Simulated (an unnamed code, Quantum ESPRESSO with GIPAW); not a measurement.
# What 7Li and 73Ge NMR sees in a model germanate glass

The model is a germanate glass of 39 atoms, Ge10Li6O23, relaxed by DFT.

```xyz
39
Lattice="7.6619 -0.1174 0.0747 -0.1174 7.8345 -0.0030 0.0747 -0.0030 7.7329" Properties=species:S:1:pos:R:3 pbc="T T T"
Ge    1.5595    4.4111    0.1756
Ge    7.4671    6.9782    0.8771
Ge    0.3338    0.3289    3.9100
Ge    7.1649    3.2785    3.0021
Ge    6.8466    5.2342    5.8979
Ge    3.7733    3.5123    2.3846
Ge    0.2180    2.0990    6.6998
Ge    4.6259    1.1339    5.9860
Ge    3.6776    0.2304    3.0692
Ge    3.6389    4.3040    5.3379
Li    5.4755    6.2960    3.5279
Li    1.2907    5.4868    3.2171
Li    1.9163    7.1379    6.0108
Li    5.1401    5.3126    1.0817
Li    2.4122    1.3300    0.4800
Li    3.3117    6.6488    0.3659
O     7.5159    3.9525    7.0249
O     6.3176    6.1713    7.6109
O     4.0069    2.6041    5.1654
O     7.6317    6.7831    5.3689
O     0.4730    0.8634    0.3374
O     5.1532    5.2609    5.2928
O     4.2603    6.8775    2.0294
O     1.8623    2.7505    7.2606
O     4.8335    0.1932    4.4430
O     0.8011    3.9949    1.8767
O     7.5534    4.2971    4.3943
O     1.9327    7.5193    3.5795
O     3.4723    0.2922    6.9529
O     5.5431    3.8851    2.3882
O     3.3728    4.3715    0.8896
O     3.0190    4.5099    3.6560
O     2.5075    5.2000    6.3140
O     7.1913    6.8061    2.6628
O     1.3624    6.2269    0.5308
O     7.0578    1.5183    3.0588
O     0.8983    1.5258    5.1604
O     6.0882    1.6553    6.7952
O     3.3593    1.7928    2.1996
```

Atoms are numbered through the whole cell, in this order.

| atom | surroundings | further | mean bond (Å) | bridge angle (°) |
| --- | --- | --- | --- | --- |
| Ge1 | Ge[6] | next 6 Ge (an anion bridges three) (a shared edge) | 1.924 | 126 |
| Ge2 | Ge[4] | next 4 Ge | 1.787 | 127 |
| Ge3 | Ge[5] | next 5 Ge | 1.873 | 136 |
| Ge4 | Ge[4] | next 4 Ge | 1.786 | 144 |
| Ge5 | Ge[5] | next 6 Ge (an anion bridges three) | 1.875 | 139 |
| Ge6 | Ge[4] | next 4 Ge | 1.785 | 130 |
| Ge7 | Ge[5] | next 5 Ge (an anion bridges three) (a shared edge) | 1.870 | 133 |
| Ge8 | Ge[4] | next 3 Ge | 1.772 | 140 |
| Ge9 | Ge[4] | next 3 Ge | 1.782 | 135 |
| Ge10 | Ge[4] | next 4 Ge | 1.772 | 131 |
| Li11 | Li[4] | - | 2.043 | - |
| Li12 | Li[5] | - | 2.139 | - |
| Li13 | Li[5] | - | 2.212 | - |
| Li14 | Li[4] | - | 1.966 | - |
| Li15 | Li[4] | - | 1.936 | - |
| Li16 | Li[5] | - | 2.120 | - |

Estimate the calculated NMR parameters of the sites listed (PBE; shieldings by GIPAW, field gradients by a separate PAW run).

Reference lines, from the same functional and files: 7Li: δ = (88.02 − σ), zero at aqueous Li+, fitted to 7 measured sites in Li2CO3, Li2O, Li2S, Li2Si2O5, Li3PO4, LiF and SrLi2SiO4, with a scatter of 0.56 ppm (standard error over the points kept). Those crystals were relaxed in atoms and cell by the unnamed code on the PAW set used for this model (soft_1). The σ that goes into the line is σ_iso plus the shape term of a spherical sample, 8.0 ppm here.

σ_iso holds no macroscopic shape term. C_Q is for 7Li and 73Ge.

| atom | σ_iso (ppm) | span (ppm) | δ_iso (ppm) | C_Q (MHz) | η_Q |
| --- | --- | --- | --- | --- | --- |
| Ge1 | 1543 | 183 | - | 53.6 | 0.31 |
| Ge2 | 1339 | 179 | - | -21.9 | 0.75 |
| Ge3 | 1467 | 199 | - | -40.8 | 0.38 |
| Ge4 | 1402 | 215 | - | -30.8 | 0.93 |
| Ge5 | 1487 | 248 | - | 22.6 | 0.60 |
| Ge6 | 1361 | 145 | - | -21.5 | 0.28 |
| Ge7 | 1481 | 245 | - | -31.7 | 0.92 |
| Ge8 | 1378 | 340 | - | 43.5 | 0.75 |
| Ge9 | 1330 | 246 | - | 31.9 | 0.58 |
| Ge10 | 1359 | 278 | - | 43.5 | 0.29 |
| Li11 | 79.06 | 6.7 | 0.94 | 0.180 | 0.71 |
| Li12 | 79.95 | 5.8 | 0.05 | -0.091 | 0.68 |
| Li13 | 79.79 | 10.4 | 0.20 | -0.224 | 0.98 |
| Li14 | 77.84 | 15.2 | 2.16 | 0.180 | 0.85 |
| Li15 | 78.24 | 6.7 | 1.76 | 0.128 | 0.66 |
| Li16 | 78.38 | 10.7 | 1.61 | -0.292 | 0.50 |

The 7Li shift falls as the mean bond lengthens (correlation -0.80 over 6 atoms). Higher coordination shields Ge: the mean shift (read from the shieldings) drops by 65 to 117 ppm for each further neighbour, judged on single atoms in some classes. Over the 6 sites of class Ge[4], σ_iso rises with the mean bridging angle, by 3.2 ppm for each degree (correlation +0.77; few points, so a rough guide). The shares of structural units belong to this one small cell, cooled at 100 K/ps, and are not those of a real glass; strain and the lack of motion tend to raise C_Q of tetrahedral and modifier sites. The response used a single k-point, (¼, ¼, ¼). In tests on three oxide cells of about 25 atoms that left errors of 1 to 3.5 ppm on Si and Al, under 1 ppm on B, Li and H and 5 to 12 ppm on O (r.m.s., against a shifted 2×2×2 mesh); other nuclei were not tested. Spans missed by up to 10 ppm on Si and Al and by tens of ppm on O, so none are given for anions.

Wall times in the study that this comes from, which may hold more runs than are used here (PBE, Li6Ge10O23, 39 atoms), on shared hosts:

| program | run | k-mesh | cutoff | hardware | wall time |
| --- | --- | --- | --- | --- | --- |
| unnamed code | SCF and fields at the nuclei | 2×2×2 | 420 eV | 4 threads of Intel Xeon 6975P-C (Granite Rapids) | 10 s |

Each time is that of one step. Some steps read the files of earlier runs, which need not all be listed here.

[Logs are printed without paths, hosts, clocks, repeated set-up lines and the standing remarks that a program may print on its own settings, such as how far it seeks lower states.]

[Hosts, paths, dates, database ids (printed as entryN), source tags and the programs' standing remarks are cut or masked in the printed files.]

[Where a shifted k mesh is named, it is that of the shielding runs; field gradients and relaxations by the unnamed code can have run on the unshifted mesh.]

[This study's Quantum ESPRESSO runs used a patched development version (8.0dev).]
